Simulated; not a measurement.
# Calculated records

```cif
data_nai
_symmetry_space_group_name_H-M 'P 1'
_symmetry_Int_Tables_number 1
_cell_length_a 4.5046
_cell_length_b 4.5046
_cell_length_c 30.2700
_cell_angle_alpha 90.000
_cell_angle_beta 90.000
_cell_angle_gamma 90.000
_cell_volume 614.21
loop_
_atom_site_label
_atom_site_type_symbol
_atom_site_fract_x
_atom_site_fract_y
_atom_site_fract_z
_atom_site_occupancy
I1 I 0.50000 0.50000 0.20961 1
I2 I 0.00000 0.00000 0.32673 1
Na3 Na 0.00000 0.00000 0.22130 1
Na4 Na 0.50000 0.50000 0.31504 1
_calc_subject 'Lattice dynamics of NaI(001) slab, 2 layers'
_calc_method 'DFT PBE, scalar-relativistic, plane waves, PAW'
_calc_program 'unnamed code'
_calc_settings_of_one_run 'cutoff 420 eV, 4×4×1 k-mesh, 2×2×1 q-mesh, fixed occupations'
_calc_cost '2 runs, 2.9 min in all on 8 threads of Arm Neoverse V1, shared host (the runs of this entry)'
_calc_notes 'Values taken over the cell’s volume include its vacuum. The program’s warnings: phonon interpolation lacks quadrupole term, symmetry narrowed by fft grid and vibrations at or below zero. In a sheet or slab the interpolated bending branch near Γ is rough, since the rotational sum rule isn’t imposed. Spin-orbit coupling is left out, which can matter for the heavy elements here. The starting cell was built on a prototype and not taken from a measurement. These are harmonic frequencies at zero temperature: anharmonic shifts, linewidths and thermal expansion are left out.'
_calc_space_group_within_0p01_a 'P4/nmm'
_calc_area_per_atom '5.07 Å²'
_calc_gap_on_the_k_mesh '3.92 eV'
_calc_highest_optical_mode_at_the_zone_centre_no_lo_to_term '144 cm⁻¹'
_calc_lowest_optical_zone_centre_mode '33.1 cm⁻¹'
_calc_largest_born_charge_third_of_the_trace '-0.938 e'
_calc_lowest_mode_on_the_q_mesh_acoustic_modes_at_gamma_apart '31.3 cm⁻¹'
_calc_highest_frequency_on_the_path_or_at_a_solved_wavevector '167 cm⁻¹'
_calc_zero_point_energy_per_atom '15.9 meV'
_calc_heat_capacity_at_300_k '24.4 J/(mol atoms K)'
_calc_vibrational_entropy_at_300_k '51.4 J/(mol atoms K)'
_calc_imaginary_modes_on_the_2x2x1_q_mesh 'none'
```

[Logs are printed without paths, hosts, clocks, repeated set-up lines and the standing remarks that a program may print on its own settings, such as how far it seeks lower states.]

[Hosts, paths, dates, database ids (printed as entryN), source tags and the programs' standing remarks are cut or masked in the printed files.]
